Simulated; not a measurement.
# Simulated STM of Mo(100)-(3x1) missing row

What would an STM show on Mo(100)-(3x1) missing row at several biases?

Calculated with an electronic-structure code; plane-wave DFT, PBE, built-in PAW, in the first sound run; inputs show where later runs differ.

## Step 1: Set-up

The cell holds 14 atoms: 14 Mo. Its edges and angles: a = 9.450 Å, b = 3.150 Å, c = 23.300 Å, α = 90.0°, β = 90.0°, γ = 90.0°. Vacuum lies along c.

## Step 2: Relaxing the slab

The structure is relaxed first, because levels and dipoles at a surface follow the positions of the outer atoms.

Contents of input.yaml:

```yaml
crystal:
  lattice:
    - [9.45, 0.0, 0.0]
    - [0.0, 3.15, 0.0]
    - [0.0, 0.0, 23.3]
  atoms:
    - { symbol: Mo, position: [0.0, 0.0, 0.364806867] }
    - { symbol: Mo, position: [0.33333333, 0.0, 0.364806867] }
    - { symbol: Mo, position: [0.66666667, 0.0, 0.364806867] }
    - { symbol: Mo, position: [0.16666667, 0.5, 0.4324034335] }
    - { symbol: Mo, position: [0.5, 0.5, 0.4324034335] }
    - { symbol: Mo, position: [0.83333333, 0.5, 0.4324034335] }
    - { symbol: Mo, position: [0.0, 0.0, 0.5] }
    - { symbol: Mo, position: [0.33333333, 0.0, 0.5] }
    - { symbol: Mo, position: [0.66666667, 0.0, 0.5] }
    - { symbol: Mo, position: [0.16666667, 0.5, 0.5675965665] }
    - { symbol: Mo, position: [0.5, 0.5, 0.5675965665] }
    - { symbol: Mo, position: [0.83333333, 0.5, 0.5675965665] }
    - { symbol: Mo, position: [0.0, 0.0, 0.635193133] }
    - { symbol: Mo, position: [0.33333333, 0.0, 0.635193133] }
kpoints:
  mp_grid: { grid: [3, 9, 1] }
hamiltonian:
  xc: pbe
scf:
  occupations: { method: fermi_dirac, width: 0.1 }
  convergence: { dr2_threshold: 1.0e-08 }
efield:
  axis: 3
  dipole_correction: true
  ramp_position: 0.97
  ramp_width: 0.06
relax:
  f_tol: 0.015
  max_steps: 90
  constraints: [{ sites: [0, 1, 2, 3, 4, 5] }]
output:
  write_potential: true
  write_density: true
  volumetric_format: npy
```

Started as:

```
> dft run input.yaml --threads 4 --pin off --max-ram 6144MiB --backend cpu --events-out ev --progress --plain --runs-dir out
```

Numbers of over 12 decimals in the logs are rounded to 6 here.

The log of the run:

```text
Engine: dft, x86_64-unknown-linux-gnu
Pseudopotentials: kind: paw
Pseudopotential: Mo, paw, valence charge 14, recommended cutoff 420 eV (normal), Mo.paw
Functional definition: PBE
  parameter kappa = 0.804
  parameter beta = 0.066725
  exchange = pbe_x(kappa = kappa, mu = beta*pi^2/3)
  correlation = pbe_c(beta = beta)
Crystal: 14 atoms, lattice volume = 693.583 Å³
Basis set: ecut = 420 eV, 13573 PW (Γ), exchange–correlation on 128×48×320 points (8 copies of the dense FFT grid, shifted against one another)
Bands: 118, of which v1, the nominal top of the filled ones, is band 98 counted from 1 (97 counted from 0)
Symmetry: 4 space group operations
Space group: Pmm2 (ITA 25), of the structure as read, at distance tolerance 8.9e-5 Å
k-points: 10 of 27
Non-local potential: Mo, projectors of the file, l = 0: 3, l = 1: 2, l = 2: 2, l = 3: 1
PAW form: soft (Blöchl's): semilocal exchange-correlation on the pseudo side does not see the compensation charge
PAW one-centre angular grid: Mo, 590 points (default); XC on 64 Gauss nodes
Initial density: superposition of atomic densities (neutral atoms: chi_scale 0, normalization atom), corrected by the library's trained network
Initial wavefunctions: pseudopotential atomic-orbital guess
Functional: x = pbe(κ = 0.804, μ = 0.219515), c = pbe(β = 0.066725)
SCF iter   1: F=—  HF=-69371.409650 eV  |F-HF|=—  |Δ(HF+E_count)|=         —  Δρ=6.52e-3  dr2=1.37e0  ethr=1.77e-3  p=0.039 e·Å  D=1.01e-2 V/Å  ΔV_dip=-0.23 eV  dr2_dipole=8.99e-2  V_vac-E_F(+/−)=3.80/4.04 eV  ⟨swp⟩=9.6  Hψ=5725  notcnv=0
efield: sawtooth ramp at fractional position 0.9700 (set: `efield.ramp_position`, or a place that a band, a saddle search or an elastic batch's reference lends), width 0.0600; the density the first Hamiltonian is built on has a dipole p = 0.039 e·Å; the dipole correction subtracts the counter field D = 1.01e-2 V/Å, which shifts the + side's vacuum level by -0.23 eV against the − side's; the planar-averaged density in the ramp window peaks in size at 1.2e-5 e/Å³
preconditioner: auto → LDOS  [metal: Δε(μ)=0.031 eV  Ē_g=3.447 eV  σ=0.100 eV  W_gap=0.08  n_scr=120 (ndim 8)  ℏωp=12.9 eV  f_vac=0.583  D(μ)=15.53/eV (n_scr^D=70)  β→1.0]
SCF iter   2: F=—  HF=-69371.373627 eV  |F-HF|=—  |Δ(HF+E_count)|=   3.60e-2  Δρ=4.09e-3  dr2=2.99e-1  ethr=7.00e-4  p=0.020 e·Å  D=5.12e-3 V/Å  ΔV_dip=-0.12 eV  dr2_dipole=4.32e-4  V_vac-E_F(+/−)=3.82/3.94 eV  ⟨swp⟩=2.5  Hψ=1690  notcnv=0
SCF iter   3: F=—  HF=-69371.349131 eV  |F-HF|=—  |Δ(HF+E_count)|=   2.45e-2  Δρ=1.01e-3  dr2=1.54e-2  ethr=1.53e-4  p=0.021 e·Å  D=5.52e-3 V/Å  ΔV_dip=-0.13 eV  dr2_dipole=1.90e-5  V_vac-E_F(+/−)=3.82/3.95 eV  ⟨swp⟩=2.0  Hψ=1753  notcnv=0
SCF iter   4: F=—  HF=-69371.348129 eV  |F-HF|=—  |Δ(HF+E_count)|=   1.00e-3  Δρ=2.82e-4  dr2=1.41e-3  ethr=7.83e-6  p=0.019 e·Å  D=5.04e-3 V/Å  ΔV_dip=-0.12 eV  dr2_dipole=2.36e-5  V_vac-E_F(+/−)=3.82/3.94 eV  ⟨swp⟩=2.4  Hψ=1602  notcnv=0
SCF iter   5: F=—  HF=-69371.348183 eV  |F-HF|=—  |Δ(HF+E_count)|=   5.34e-5  Δρ=9.71e-5  dr2=1.20e-4  ethr=7.20e-7  p=0.018 e·Å  D=4.66e-3 V/Å  ΔV_dip=-0.11 eV  dr2_dipole=1.19e-8  V_vac-E_F(+/−)=3.83/3.94 eV  ⟨swp⟩=2.4  Hψ=1620  notcnv=0
SCF iter   6: F=—  HF=-69371.348218 eV  |F-HF|=—  |Δ(HF+E_count)|=   3.52e-5  Δρ=3.86e-5  dr2=2.33e-5  ethr=6.13e-8  p=0.017 e·Å  D=4.50e-3 V/Å  ΔV_dip=-0.10 eV  dr2_dipole=8.38e-8  V_vac-E_F(+/−)=3.83/3.93 eV  ⟨swp⟩=2.6  Hψ=1763  notcnv=0
SCF iter   7: F=—  HF=-69371.348284 eV  |F-HF|=—  |Δ(HF+E_count)|=   6.62e-5  Δρ=1.14e-5  dr2=2.03e-6  ethr=1.19e-8  p=0.017 e·Å  D=4.44e-3 V/Å  ΔV_dip=-0.10 eV  dr2_dipole=8.08e-8  V_vac-E_F(+/−)=3.83/3.93 eV  ⟨swp⟩=2.4  Hψ=1650  notcnv=0
SCF iter   8: F=—  HF=-69371.348704 eV  |F-HF|=—  |Δ(HF+E_count)|=   4.20e-4  Δρ=4.09e-6  dr2=2.56e-7  ethr=1.04e-9  p=0.017 e·Å  D=4.42e-3 V/Å  ΔV_dip=-0.10 eV  dr2_dipole=4.68e-9  V_vac-E_F(+/−)=3.83/3.93 eV  ⟨swp⟩=3.4  Hψ=2166  notcnv=0
SCF iter   9: F=—  HF=-69371.348704 eV  |F-HF|=—  |Δ(HF+E_count)|=   2.80e-7  Δρ=1.60e-6  dr2=3.60e-8  ethr=1.31e-10  p=0.017 e·Å  D=4.42e-3 V/Å  ΔV_dip=-0.10 eV  dr2_dipole=2.36e-10  V_vac-E_F(+/−)=3.83/3.93 eV  ⟨swp⟩=2.6  Hψ=2025  notcnv=0
SCF iter  10: F=-69371.348705 eV  HF=-69371.348705 eV  |F-HF|=2.68e-9  |Δ(HF+E_count)|=   4.03e-8  Δρ=6.12e-7  dr2=5.62e-9  ethr=5.10e-12  p=0.017 e·Å  D=4.42e-3 V/Å  ΔV_dip=-0.10 eV  dr2_dipole=9.10e-11  V_vac-E_F(+/−)=3.83/3.93 eV  ⟨swp⟩=10.5  Hψ=8356  notcnv=0
SCF 1 converged in 10 iterations: F = -69371.348705 eV  dr2 = 5.62e-9
  greatest PAW one-centre occupation: 0.998 electrons in one spin orbital (limit 2), on the Mo atom at site 12 (counted from 0), in its partial waves of l = 0
relax step   1: F+E_penalty+E_count = -69371.34870451 eV  Δ(F+E_penalty+E_count) = +0.000e0 eV  max|allowed force component| = 1.806e0 eV/Å  Δτ_max = 0.0000 Å  (10 SCF iters, accepted)
Initial density: handed on by an earlier stage of this run
Initial wavefunctions: those handed on with the density
iter 1 solved again at ethr=1.32e-3 eV; its pass at ethr=3.10e-3 eV (dr2=2.59e0 eV) is discarded
SCF iter   1: F=—  HF=-69371.862471 eV  |F-HF|=—  |Δ(HF+E_count)|=         —  Δρ=1.07e-2  dr2=3.33e0  ethr=1.32e-3  p=0.017 e·Å  D=4.42e-3 V/Å  ΔV_dip=-0.10 eV  dr2_dipole=6.76e-1  V_vac-E_F(+/−)=3.85/3.95 eV  ⟨swp⟩=1.2  Hψ=4041  notcnv=0
efield: sawtooth ramp at fractional position 0.9700 (set: `efield.ramp_position`, or a place that a band, a saddle search or an elastic batch's reference lends), width 0.0600; the density the first Hamiltonian is built on has a dipole p = 0.017 e·Å; the dipole correction subtracts the counter field D = 4.42e-3 V/Å, which shifts the + side's vacuum level by -0.10 eV against the − side's; the planar-averaged density in the ramp window peaks in size at 8.3e-7 e/Å³
preconditioner: auto → LDOS  [metal: Δε(μ)=0.023 eV  Ē_g=3.573 eV  σ=0.100 eV  W_gap=0.06  n_scr=120 (ndim 8)  ℏωp=12.9 eV  f_vac=0.591  D(μ)=15.16/eV (n_scr^D=62)  β→1.0]
SCF iter   2: F=—  HF=-69371.794909 eV  |F-HF|=—  |Δ(HF+E_count)|=   6.76e-2  Δρ=6.21e-3  dr2=7.39e-1  ethr=1.32e-3  p=0.012 e·Å  D=3.22e-3 V/Å  ΔV_dip=-0.07 eV  dr2_dipole=8.46e-6  V_vac-E_F(+/−)=3.85/3.92 eV  ⟨swp⟩=3.8  Hψ=2555  notcnv=0
SCF iter   3: F=—  HF=-69371.728118 eV  |F-HF|=—  |Δ(HF+E_count)|=   6.68e-2  Δρ=2.51e-3  dr2=1.14e-1  ethr=3.77e-4  p=0.005 e·Å  D=1.42e-3 V/Å  ΔV_dip=-0.03 eV  dr2_dipole=2.87e-4  V_vac-E_F(+/−)=3.90/3.93 eV  ⟨swp⟩=3.1  Hψ=2224  notcnv=0
[...]
relax step   4: F+E_penalty+E_count = -69371.81289660 eV  Δ(F+E_penalty+E_count) = -1.495e-2 eV  max|allowed force component| = 1.581e-1 eV/Å  Δτ_max = 0.0384 Å  (10 SCF iters, accepted)
[...]
relax step   5: F+E_penalty+E_count = -69371.82312936 eV  Δ(F+E_penalty+E_count) = -1.023e-2 eV  max|allowed force component| = 1.661e-1 eV/Å  Δτ_max = 0.0704 Å  (9 SCF iters, accepted)
[...]
relax step   6: F+E_penalty+E_count = -69371.82734620 eV  Δ(F+E_penalty+E_count) = -4.217e-3 eV  max|allowed force component| = 3.764e-2 eV/Å  Δτ_max = 0.0247 Å  (9 SCF iters, accepted)
SCF iter   1: F=—  HF=-69371.827592 eV  |F-HF|=—  |Δ(HF+E_count)|=         —  Δρ=4.78e-4  dr2=5.54e-3  ethr=4.04e-5  p=0.019 e·Å  D=4.92e-3 V/Å  ΔV_dip=-0.11 eV  dr2_dipole=3.56e-4  V_vac-E_F(+/−)=3.84/3.95 eV  ⟨swp⟩=2.0  Hψ=1495  notcnv=0
efield: sawtooth ramp at fractional position 0.9700 (set: `efield.ramp_position`, or a place that a band, a saddle search or an elastic batch's reference lends), width 0.0600; the density the first Hamiltonian is built on has a dipole p = 0.019 e·Å; the dipole correction subtracts the counter field D = 4.92e-3 V/Å, which shifts the + side's vacuum level by -0.11 eV against the − side's; the planar-averaged density in the ramp window peaks in size at 7.6e-7 e/Å³
preconditioner: auto → LDOS  [metal: Δε(μ)=0.009 eV  Ē_g=3.573 eV  σ=0.100 eV  W_gap=0.02  n_scr=120 (ndim 8)  ℏωp=12.9 eV  f_vac=0.591  D(μ)=15.29/eV (n_scr^D=66)  β→1.0]
SCF iter   2: F=—  HF=-69371.827385 eV  |F-HF|=—  |Δ(HF+E_count)|=   2.08e-4  Δρ=2.07e-4  dr2=7.21e-4  ethr=2.83e-6  p=0.019 e·Å  D=5.00e-3 V/Å  ΔV_dip=-0.12 eV  dr2_dipole=2.46e-6  V_vac-E_F(+/−)=3.83/3.95 eV  ⟨swp⟩=1.7  Hψ=1410  notcnv=0
SCF iter   3: F=—  HF=-69371.827326 eV  |F-HF|=—  |Δ(HF+E_count)|=   5.92e-5  Δρ=7.10e-5  dr2=8.20e-5  ethr=3.68e-7  p=0.019 e·Å  D=5.00e-3 V/Å  ΔV_dip=-0.12 eV  dr2_dipole=8.30e-7  V_vac-E_F(+/−)=3.83/3.95 eV  ⟨swp⟩=3.0  Hψ=2308  notcnv=0
SCF iter   4: F=—  HF=-69371.827328 eV  |F-HF|=—  |Δ(HF+E_count)|=   2.41e-6  Δρ=1.26e-5  dr2=2.17e-6  ethr=4.19e-8  p=0.019 e·Å  D=4.99e-3 V/Å  ΔV_dip=-0.12 eV  dr2_dipole=7.17e-9  V_vac-E_F(+/−)=3.83/3.95 eV  ⟨swp⟩=2.2  Hψ=1565  notcnv=0
SCF iter   5: F=—  HF=-69371.827745 eV  |F-HF|=—  |Δ(HF+E_count)|=   4.17e-4  Δρ=3.59e-6  dr2=1.33e-7  ethr=1.11e-9  p=0.019 e·Å  D=4.98e-3 V/Å  ΔV_dip=-0.12 eV  dr2_dipole=2.58e-11  V_vac-E_F(+/−)=3.83/3.95 eV  ⟨swp⟩=2.5  Hψ=2186  notcnv=0
SCF iter   6: F=—  HF=-69371.827745 eV  |F-HF|=—  |Δ(HF+E_count)|=   1.61e-7  Δρ=1.42e-6  dr2=3.03e-8  ethr=5.10e-12  p=0.019 e·Å  D=4.97e-3 V/Å  ΔV_dip=-0.12 eV  dr2_dipole=3.03e-9  V_vac-E_F(+/−)=3.83/3.95 eV  ⟨swp⟩=11.3  Hψ=9075  notcnv=0
SCF iter   7: F=-69371.827745 eV  HF=-69371.827745 eV  |F-HF|=3.35e-10  |Δ(HF+E_count)|=   3.33e-8  Δρ=6.48e-7  dr2=5.20e-9  ethr=5.10e-12  p=0.019 e·Å  D=4.97e-3 V/Å  ΔV_dip=-0.12 eV  dr2_dipole=2.41e-10  V_vac-E_F(+/−)=3.83/3.95 eV  ⟨swp⟩=10.3  Hψ=8035  notcnv=0
SCF 7 converged in 7 iterations: F = -69371.827745 eV  dr2 = 5.20e-9
  greatest PAW one-centre occupation: 0.999 electrons in one spin orbital (limit 2), on the Mo atom at site 13 (counted from 0), in its partial waves of l = 0
relax step   7: F+E_penalty+E_count = -69371.82774492 eV  Δ(F+E_penalty+E_count) = -3.987e-4 eV  max|allowed force component| = 1.020e-2 eV/Å  Δτ_max = 0.0059 Å  (7 SCF iters, accepted)
NSCF: frozen V_eff on 10 k-points
the band table was solved once a step of the walk had ended and its energy, with any forces and stress, was formed, with the checks that follow a solve (5200 applications of the Hamiltonian). They found nothing against the state; the energy, forces and stress were not computed again (output.eigenvalues in the input reference)
WARN: The output density's exchange-correlation potential varies sharply where the density is thin. Do not read a vacuum level from v_tot or v_xc, or from such a field of the output density. On a cell that repeats whose density bears no net charge and no dipole along the vacuum's axis use v_es (v_loc + v_h of the components); under efield.dipole_correction with no amplitude use v_es + v_field, which holds any externa [...]
SCF converged after 7 iterations
Free energy (F): -69371.827745 eV
Harris-Foulkes:  -69371.827745 eV  (|F-HF|=3.35e-10)
Internal energy: -69371.320592 eV  (E = F + TS)
E sigma→0 (E₀):  -69371.574168 eV
Entropy (-TS):   -0.507153 eV (-36.225 meV/atom)
Fermi energy:    4.035608 eV
Dipole field:    D = 0.004955 V/Å  (p = 0.018991 e·Å, saw-weighted, corrected)
Work function:   Φ+ = 3.8340 eV   Φ− = 3.9495 eV
Levels:          The Fermi level and band energies are counted from a zero that moves with the ramp; work functions are not
--- Per-component energies (eV) ---
  E_band       = -4056.995817
  E_kinetic    = 6152.550799
  E_local      = -224917.362085  (includes V_loc(G=0)·N_el)
  E_nonlocal   = 2012.011915
  E_hartree    = 108948.946977
  E_xc         = -2551.917064
  E_vxc        = -3182.978874  (∫ρ·V_xc dr)
  E_paw        = -44820.535988  (= ΣΔE_a)
  E_vpaw       = -2019.363049  (= ΣTr[D̂ρ^β])
  E_aug_tail   = 0.000597  (compensation charges beyond the density's cutoff)
  E_efield     = 0.000047  (sawtooth field / dipole correction)
  E_vefield    = 0.246179  (∫n·V_field dr)
  E_ewald      = 85804.984210
  E_smearing   = -0.507153  (= −TS)
  E_closure    = -0.000000  (closes the sum)
  Σ components = -69371.827745   (vs F -69371.827745, Δ=0.00e0)
--- Forces (eV/Å), atoms counted from 1 ---
  atom   1  Mo     0.07212563     0.00000000     1.20832348
  atom   2  Mo    -0.07212563     0.00000000     1.20832348
  atom   3  Mo     0.00000000     0.00000000     1.28481312
  atom   4  Mo     0.00000000     0.00000000    -1.35449810
  atom   5  Mo     0.26037054     0.00000000    -1.17334738
  atom   6  Mo    -0.26037054     0.00000000    -1.17334738
  atom   7  Mo    -0.00360852     0.00000000    -0.00262401
  atom   8  Mo     0.00360852     0.00000000    -0.00262401
  atom   9  Mo     0.00000000     0.00000000    -0.00994319
  atom  10  Mo     0.00000000     0.00000000     0.01019928
  atom  11  Mo    -0.00135325     0.00000000     0.00309048
  atom  12  Mo     0.00135325     0.00000000     0.00309048
  atom  13  Mo     0.00426344     0.00000000    -0.00075071
  atom  14  Mo    -0.00426344     0.00000000    -0.00075071
  max |Σ_I F_I| component: 4.52e-5 eV/Å
--- Band table (eV; the first three rows and the last of 10) ---
  k-point 0: bands = [... 94 lower, 3.4449, 3.7403, 3.7533, 3.9500, 3.9570, 3.9911, 4.1444, 4.2447, ... 16 higher]
  k-point 1: bands = [... 94 lower, 3.4653, 3.6027, 3.7514, 3.8542, 3.9619, 4.0455, 4.1753, 4.2142, ... 16 higher]
  k-point 2: bands = [... 94 lower, 3.3663, 3.5027, 3.8126, 3.8893, 3.9445, 4.0371, 4.3428, 4.3556, ... 16 higher]
  k-point 9: bands = [... 94 lower, 3.7727, 3.9456, 4.2078, 4.2659, 4.4932, 4.5319, 4.8734, 5.1001, ... 16 higher]
--- Relaxed structure (7 steps of the walk, 7 accepted, 0 SCFs on fresh bases) ---
  F+E_penalty+E_count = -69371.82774492 eV   max|allowed force component| = 1.020e-2 eV/Å
  atoms:
    - { symbol: Mo, position: [1.666666669754489e-9, 0.0, 0.364806867] }
    - { symbol: Mo, position: [0.333333, 0.0, 0.364806867] }
    - { symbol: Mo, position: [0.666667, 0.0, 0.364806867] }
    - { symbol: Mo, position: [0.166667, 0.5, 0.4324034335] }
    - { symbol: Mo, position: [0.500000, 0.5, 0.4324034335] }
    - { symbol: Mo, position: [0.833333, 0.5, 0.4324034335] }
    - { symbol: Mo, position: [-0.00121625, 0.0, 0.498681] }
    - { symbol: Mo, position: [0.334550, 0.0, 0.498681] }
    - { symbol: Mo, position: [0.666667, 0.0, 0.501545] }
    - { symbol: Mo, position: [0.166667, 0.5, 0.568697] }
    - { symbol: Mo, position: [0.495564, 0.5, 0.568139] }
    - { symbol: Mo, position: [0.837769, 0.5, 0.568139] }
    - { symbol: Mo, position: [-0.0036286, 0.0, 0.626111] }
    - { symbol: Mo, position: [0.336962, 0.0, 0.626111] }
```

Wall time 1.7 min (4 threads of Intel Xeon Platinum 8488C (Sapphire Rapids), shared host); peak memory 2 GiB; 6.8 min of CPU time.

The steps of the relaxation:

| step | energy less that of the first step (eV) | largest force component (eV/Å) |
| --- | --- | --- |
| 1 | 0.0000 | 1.8061 |
| 2 | -0.3685 | 0.8211 |
| 3 | -0.4492 | 0.2793 |
| 4 | -0.4642 | 0.1581 |
| 5 | -0.4744 | 0.1661 |
| 6 | -0.4786 | 0.0376 |
| 7 | -0.4790 | 0.0102 |

The run keeps the 4 symmetry operations that it works with, so distortions that break them were not tested.

The atoms that moved most (Å):

```
atom      dx     dy      dz  length
Mo14   0.034  0.000  -0.212   0.214
Mo13  -0.034  0.000  -0.212   0.214
Mo12   0.042  0.000   0.013   0.044
Mo11  -0.042  0.000   0.013   0.044
 Mo9   0.000  0.000   0.036   0.036
 Mo8   0.011  0.000  -0.031   0.033
 Mo7  -0.011  0.000  -0.031   0.033
Mo10   0.000  0.000   0.026   0.026
```

Numbers from this step:

| Quantity | Value |
| --- | --- |
| energy at zero smearing | -69371.5742 eV |
| work function, upper face | 3.834 eV |
| work function, lower face | 3.949 eV |
| dipole along the normal | 0.01899 e·Å |
| step between the vacuum levels | -0.1154 eV |

The relaxation took 7 steps and lowered the energy by 0.48 eV; the largest force on the free atoms ends at 0.010 eV/Å.

The work function of the upper face is 3.83 eV.

(Part 1 of 3 ends here.)

[Logs are printed without paths, hosts, clocks, repeated set-up lines and the standing remarks that a program may print on its own settings, such as how far it seeks lower states.]

[Hosts, paths, dates, database ids (printed as entryN), source tags and the programs' standing remarks are cut or masked in the printed files.]
